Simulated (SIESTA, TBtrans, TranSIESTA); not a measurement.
# Green-function transport: two Fe(110) faces with their outer planes 5.0 Å apart, part 2 of 5

Aim: the magnetoresistance of two Fe(110) faces with their outer planes 5.0 Å apart. The current runs along the third cell vector; the first and last atoms are layers of the leads.

SIESTA 5.4.2, TranSIESTA 5.4.2 and TBtrans 5.4.2; LDA, numerical atomic orbitals (SZP), PseudoDojo norm-conserving files converted to PSML; Green functions with half-infinite leads (the session's first sound run).

So far. Step 2 (Bulk run of the lead): SIESTA lists orbital radii in bohr. The longest on the lead's atoms, 6.52 bohr, is 3.45 Å, so two such orbitals overlap up to 6.90 Å; the nearest atoms of layers two apart are 10.11 Å apart. The projectors of the pseudopotentials let the Hamiltonian reach a little farther than the overlap.

## (3) The junction at zero bias, case parallel (continued)

Level of this step: LDA, numerical atomic orbitals (SZP), PseudoDojo norm-conserving files converted to PSML; open system by non-equilibrium Green functions (TranSIESTA).

Mulliken moment by atom:

| atom | Mulliken moment (μB) |
| --- | --- |
| Fe1 | 2.12 |
| Fe2 | 2.12 |
| Fe3 | 2.12 |
| Fe4 | 2.13 |
| Fe5 | 2.12 |
| Fe6 | 2.63 |
| Fe7 | 2.63 |
| Fe8 | 2.12 |
| Fe9 | 2.13 |
| Fe10 | 2.12 |
| Fe11 | 2.12 |
| Fe12 | 2.12 |

The open region is not held to a fixed charge; it ends 1.6e-4 electron under neutrality, which is small.

## (4) Transmission at zero bias, case parallel

This step: LDA, numerical atomic orbitals (SZP), PseudoDojo norm-conserving files converted to PSML; open system by non-equilibrium Green functions (TBtrans 5.4.2).

With the Hamiltonian fixed, the transmission follows on an energy grid along the real axis; no further self-consistency is needed.

Input file TBT.fdf:

```
TS.Voltage 0 eV
%block TBT.k
  18 0 0 0.0
  0 20 0 0.0
  0 0 1 0.0
%endblock TBT.k
%block TBT.Contour.line
  from -1.02 eV to 1.02 eV
  delta 0.04 eV
  method mid-rule
%endblock TBT.Contour.line
TBT.T.Bulk true
TBT.DOS.Gf true
TBT.T.Eig 0
TBT.Elecs.Eta 0.0001 eV
%include DEV.fdf
```

Command:

```sh
OMP_NUM_THREADS=1 mpirun -n 4 tbtrans TBT.fdf > parallel.tbt0.out
```

Log:

```text
[set-up: chosen lines alone; mixer, timer, moment and ruler lines and repeats of a warning are left out throughout]
                           *  WELCOME TO TBtrans  *
reinit: Reading from file TBT.fdf
reinit: System Label: DEV
tbt: Number of transport k-points = 182
tbt: Electronic temperature (reference)             =  300.0000 K
tbt: No applied bias
tbt:           >> Electrodes <<
tbt: >> Left
tbt:   Chemical shift                               =    0.000000 eV
tbt:   Electronic temperature                       =  300.000000 K
tbt:   Electrode self-energy imaginary Eta          =  0.1000E-03 eV
tbt: >> Right
tbt:   Chemical shift                               =    0.000000 eV
tbt:   Electronic temperature                       =  300.000000 K
tbt:   Electrode self-energy imaginary Eta          =  0.1000E-03 eV
ts:              >> TBtrans contour <<
 Left principal cell is perfect!
 Right principal cell is perfect!
Region (4): [A]-device
  [ 5 -- 8 ]
  [ 1 -- 4 ]
  [ 5 -- 6 ]
  [ 9 -- 12 ]
  [ 7 -- 8 ]
Region (4): [TRI] device region
tbt: [memory] sum of electrode and sparse: 3.618 MB
tbt: Estimated file size of DEV.TBT_UP.nc: 5.640 MB
[...]
Currents (ensure entire Fermi function window):
Left -> Right, V [V] / I [A]:  0.00000     V /  0.00000     A
Left -> Right, V [V] / P [W]:  0.00000     V /  0.00000     W
[...]
tbt: Estimated file size of DEV.TBT_DN.nc: 5.640 MB
[...]
Currents (ensure entire Fermi function window):
Left -> Right, V [V] / I [A]:  0.00000     V /  0.00000     A
Left -> Right, V [V] / P [W]:  0.00000     V /  0.00000     W
```

Run time: 2.5 min. Hardware: 4 MPI ranks of Intel Xeon Platinum 8259CL at 2.50GHz (Skylake/Cascade Lake), shared host; peak memory 0.27 GiB.

This step gave:

```yaml
transmission_of_spin_up: 0.06424
transmission_of_spin_down: 0.06225
open_channels_spin_up: 1.343
open_channels_spin_down: 0.4219
conductance: 0.06572 G₀
conductance_per_area: 8.99e13 S/m²
```

Each spin. The transmission by energy, zero at the Fermi level:

| energy (eV) | up | down |
| --- | --- | --- |
| -1.000 | 0.0394 | 0.104 |
| -0.920 | 0.0336 | 0.119 |
| -0.880 | 0.0325 | 0.116 |
| -0.800 | 0.0273 | 0.120 |
| -0.720 | 0.0306 | 0.121 |
| -0.640 | 0.0367 | 0.122 |
| -0.600 | 0.0398 | 0.115 |
| -0.520 | 0.0475 | 0.0630 |
| -0.440 | 0.0556 | 0.0465 |
| -0.360 | 0.0556 | 0.0636 |
| -0.320 | 0.0542 | 0.0572 |
| -0.240 | 0.0578 | 0.0673 |
| -0.160 | 0.0622 | 0.0513 |
| -0.120 | 0.0632 | 0.0622 |
| -0.040 | 0.0637 | 0.0593 |
| 0.000 | 0.0642 | 0.0622 |
| 0.040 | 0.0648 | 0.0783 |
| 0.120 | 0.0668 | 0.0783 |
| 0.160 | 0.0663 | 0.0762 |
| 0.240 | 0.0659 | 0.0865 |
| 0.320 | 0.0659 | 0.0982 |
| 0.360 | 0.0658 | 0.0983 |
| 0.440 | 0.0639 | 0.0868 |
| 0.520 | 0.0666 | 0.0722 |
| 0.600 | 0.0699 | 0.0623 |
| 0.640 | 0.0718 | 0.0689 |
| 0.720 | 0.0760 | 0.0909 |
| 0.800 | 0.0802 | 0.0617 |
| 0.880 | 0.0853 | 0.0667 |
| 0.920 | 0.0878 | 0.0772 |
| 1.000 | 0.0819 | 0.0724 |

At the mean Fermi level; k in fractions of b1, b2. Transmission by k, spin up, the first 40 of 182 rows:

| k1 | k2 | weight | t |
| --- | --- | --- | --- |
| -0.4444 | -6.88e-18 | 0.005556 | 1.00e-9 |
| -0.3889 | 4.50e-18 | 0.005556 | 5.18e-8 |
| -0.3333 | -2.14e-17 | 0.005556 | 0.03657 |
| -0.2778 | 4.77e-18 | 0.005556 | 0.0726 |
| -0.2222 | -3.44e-18 | 0.005556 | 0.1311 |
| -0.1667 | -1.07e-17 | 0.005556 | 0.2314 |
| -0.1111 | -1.72e-18 | 0.005556 | 0.4043 |
| -0.05556 | -8.60e-19 | 0.005556 | 0.7233 |
| 0 | 0 | 0.002778 | 6.16e-7 |
| 0.5 | 1.63e-17 | 0.002778 | 4.25e-9 |
| -0.4444 | 0.05 | 0.005556 | 0.004624 |
| -0.3889 | 0.05 | 0.005556 | 0.01009 |
| -0.3333 | 0.05 | 0.005556 | 0.00732 |
| -0.2778 | 0.05 | 0.005556 | 0.04703 |
| -0.2222 | 0.05 | 0.005556 | 0.0884 |
| -0.1667 | 0.05 | 0.005556 | 0.1651 |
| -0.1111 | 0.05 | 0.005556 | 0.3645 |
| -0.05556 | 0.05 | 0.005556 | 0.5623 |
| 0 | 0.05 | 0.005556 | 0.8916 |
| 0.05556 | 0.05 | 0.005556 | 0.6547 |
| 0.1111 | 0.05 | 0.005556 | 0.3461 |
| 0.1667 | 0.05 | 0.005556 | 0.245 |
| 0.2222 | 0.05 | 0.005556 | 0.1568 |
| 0.2778 | 0.05 | 0.005556 | 0.09362 |
| 0.3333 | 0.05 | 0.005556 | 0.05282 |
| 0.3889 | 0.05 | 0.005556 | 0.02595 |
| 0.4444 | 0.05 | 0.005556 | 4.44e-8 |
| 0.5 | 0.05 | 0.005556 | 0.00475 |
| -0.4444 | 0.1 | 0.005556 | 0.002101 |
| -0.3889 | 0.1 | 0.005556 | 0.002482 |
| -0.3333 | 0.1 | 0.005556 | 0.005089 |
| -0.2778 | 0.1 | 0.005556 | 0.0243 |
| -0.2222 | 0.1 | 0.005556 | 0.04756 |
| -0.1667 | 0.1 | 0.005556 | 0.08499 |
| -0.1111 | 0.1 | 0.005556 | 0.1341 |
| -0.05556 | 0.1 | 0.005556 | 0.1746 |
| 0 | 0.1 | 0.005556 | 0.2838 |
| 0.05556 | 0.1 | 0.005556 | 0.6715 |
| 0.1111 | 0.1 | 0.005556 | 0.3883 |
| 0.1667 | 0.1 | 0.005556 | 0.2446 |

Mulliken DOS an atom, spin up over height of the atomic layer and energy from the Fermi level.

Ten even steps from '0' (0.14 states/eV) to '9' (2.48 states/eV), each cell a mean:
```
0000
0000
0000
0000
0000
0000
0000
3883
1001
1001
2112
2112
2112
3223
3223
3223
3223
4224
5335
8448
9669
9669
```
Columns: height of the atomic layer (Å) from 9.01 to 18.0 (not evenly spaced); rows upwards: energy from the Fermi level (eV) from -1 to 1.

At the mean Fermi level; k in fractions of b1, b2. Transmission by k, spin down, the first 40 of 182 rows:

| k1 | k2 | weight | t |
| --- | --- | --- | --- |
| -0.4444 | -6.88e-18 | 0.005556 | 5.07e-10 |
| -0.3889 | 4.50e-18 | 0.005556 | 6.63e-9 |
| -0.3333 | -2.14e-17 | 0.005556 | 1.59e-11 |
| -0.2778 | 4.77e-18 | 0.005556 | 1.54e-11 |
| -0.2222 | -3.44e-18 | 0.005556 | 1.42e-10 |
| -0.1667 | -1.07e-17 | 0.005556 | 0.08517 |
| -0.1111 | -1.72e-18 | 0.005556 | 0.5391 |
| -0.05556 | -8.60e-19 | 0.005556 | 0.007394 |
| 0 | 0 | 0.002778 | 0.6622 |
| 0.5 | 1.63e-17 | 0.002778 | 3.94e-4 |
| -0.4444 | 0.05 | 0.005556 | 1.33e-10 |
| -0.3889 | 0.05 | 0.005556 | 4.97e-7 |
| -0.3333 | 0.05 | 0.005556 | 5.19e-11 |
| -0.2778 | 0.05 | 0.005556 | 1.54e-11 |
| -0.2222 | 0.05 | 0.005556 | 3.56e-11 |
| -0.1667 | 0.05 | 0.005556 | 2.51e-10 |
| -0.1111 | 0.05 | 0.005556 | 0.4117 |
| -0.05556 | 0.05 | 0.005556 | 0.05752 |
| 0 | 0.05 | 0.005556 | 3.65e-6 |
| 0.05556 | 0.05 | 0.005556 | 0.006167 |
| 0.1111 | 0.05 | 0.005556 | 0.2197 |
| 0.1667 | 0.05 | 0.005556 | 0.9925 |
| 0.2222 | 0.05 | 0.005556 | 0.01658 |
| 0.2778 | 0.05 | 0.005556 | 9.18e-11 |
| 0.3333 | 0.05 | 0.005556 | 6.31e-12 |
| 0.3889 | 0.05 | 0.005556 | 1.91e-11 |
| 0.4444 | 0.05 | 0.005556 | 1.97e-6 |
| 0.5 | 0.05 | 0.005556 | 1.38e-10 |
| -0.4444 | 0.1 | 0.005556 | 1.25e-10 |
| -0.3889 | 0.1 | 0.005556 | 1.02e-8 |
| -0.3333 | 0.1 | 0.005556 | 3.16e-11 |
| -0.2778 | 0.1 | 0.005556 | 1.26e-11 |
| -0.2222 | 0.1 | 0.005556 | 2.48e-11 |
| -0.1667 | 0.1 | 0.005556 | 1.02e-10 |
| -0.1111 | 0.1 | 0.005556 | 7.98e-10 |
| -0.05556 | 0.1 | 0.005556 | 0.4623 |
| 0 | 0.1 | 0.005556 | 2.21e-6 |
| 0.05556 | 0.1 | 0.005556 | 0.04449 |
| 0.1111 | 0.1 | 0.005556 | 0.4082 |
| 0.1667 | 0.1 | 0.005556 | 0.9981 |

Mulliken DOS an atom, spin down over height of the atomic layer and energy from the Fermi level.

Ten even steps from '_' (0.1 states/eV) to '@' (10.2 states/eV), each cell a mean:
```
________
________
________
________
________
________
________
________
________
________
________
________
________
..::::..
________
..@@@@..
..----..
________
________
________
________
..____..
```
Columns: height of the atomic layer (Å) from 9.01 to 18.0 (not evenly spaced); rows upwards: energy from the Fermi level (eV) from -1 to 1.

Each spin. Open channels of the lead against energy, zero at the Fermi level:

| energy (eV) | up | down |
| --- | --- | --- |
| -1.000 | 1.76 | 1.82 |
| -0.920 | 1.69 | 1.72 |
| -0.880 | 1.76 | 1.67 |
| -0.800 | 1.86 | 1.48 |
| -0.720 | 1.73 | 1.34 |
| -0.640 | 1.59 | 1.28 |
| -0.600 | 1.62 | 1.15 |
| -0.520 | 1.57 | 0.777 |
| -0.440 | 1.52 | 0.622 |
| -0.360 | 1.48 | 0.588 |
| -0.320 | 1.51 | 0.516 |
| -0.240 | 1.47 | 0.494 |
| -0.160 | 1.40 | 0.488 |
| -0.120 | 1.39 | 0.522 |
| -0.040 | 1.35 | 0.455 |
| 0.000 | 1.34 | 0.422 |
| 0.040 | 1.40 | 0.427 |
| 0.120 | 1.25 | 0.472 |
| 0.160 | 1.14 | 0.472 |
| 0.240 | 1.000 | 0.533 |
| 0.320 | 0.844 | 0.610 |
| 0.360 | 0.780 | 0.666 |
| 0.440 | 0.713 | 0.727 |
| 0.520 | 0.725 | 0.736 |
| 0.600 | 0.747 | 0.957 |
| 0.640 | 0.752 | 1.04 |
| 0.720 | 0.752 | 1.23 |
| 0.800 | 0.763 | 1.41 |
| 0.880 | 0.791 | 1.53 |
| 0.920 | 0.791 | 1.61 |
| 1.000 | 0.786 | 1.73 |

Each spin; device region. Density of states against energy, zero at the Fermi level; read off at these points; values in states/eV:

| energy (eV) | up | down |
| --- | --- | --- |
| -1.000 | 8.48 | 5.24 |
| -0.920 | 9.09 | 4.12 |
| -0.800 | 6.96 | 3.87 |
| -0.720 | 5.00 | 3.16 |
| -0.600 | 3.65 | 3.62 |
| -0.520 | 3.47 | 9.27 |
| -0.440 | 3.19 | 52.9 |
| -0.320 | 3.08 | 1.60 |
| -0.240 | 3.28 | 1.31 |
| -0.160 | 2.64 | 1.50 |
| -0.040 | 2.51 | 1.26 |
| 0.000 | 2.59 | 0.991 |
| 0.040 | 2.65 | 1.20 |
| 0.160 | 1.69 | 1.18 |
| 0.240 | 1.39 | 2.29 |
| 0.320 | 12.9 | 1.49 |
| 0.440 | 0.656 | 1.68 |
| 0.520 | 0.638 | 1.45 |
| 0.600 | 0.662 | 1.95 |
| 0.720 | 0.753 | 3.92 |
| 0.800 | 0.622 | 3.05 |
| 0.920 | 0.688 | 3.88 |
| 1.000 | 0.651 | 4.19 |

The conductance is 0.0657 G0. By hand: With G0 = 2e²/h = 77.48 µS, G = 0.0657 × 77.48 µS = 5.09 µS, a resistance of 196 kΩ a cell. Per area that is a resistance of 0.0111 Ω µm².

(Part 2 of 5 ends here.)

[Logs are printed without paths, hosts, clocks, repeated set-up lines and the standing remarks that a program may print on its own settings, such as how far it seeks lower states.]

[Hosts, paths, dates, database ids (printed as entryN), source tags and the programs' standing remarks are cut or masked in the printed files.]

[The hand estimate by Mott's formula is printed only where it lies within 25 % of the full integral.]
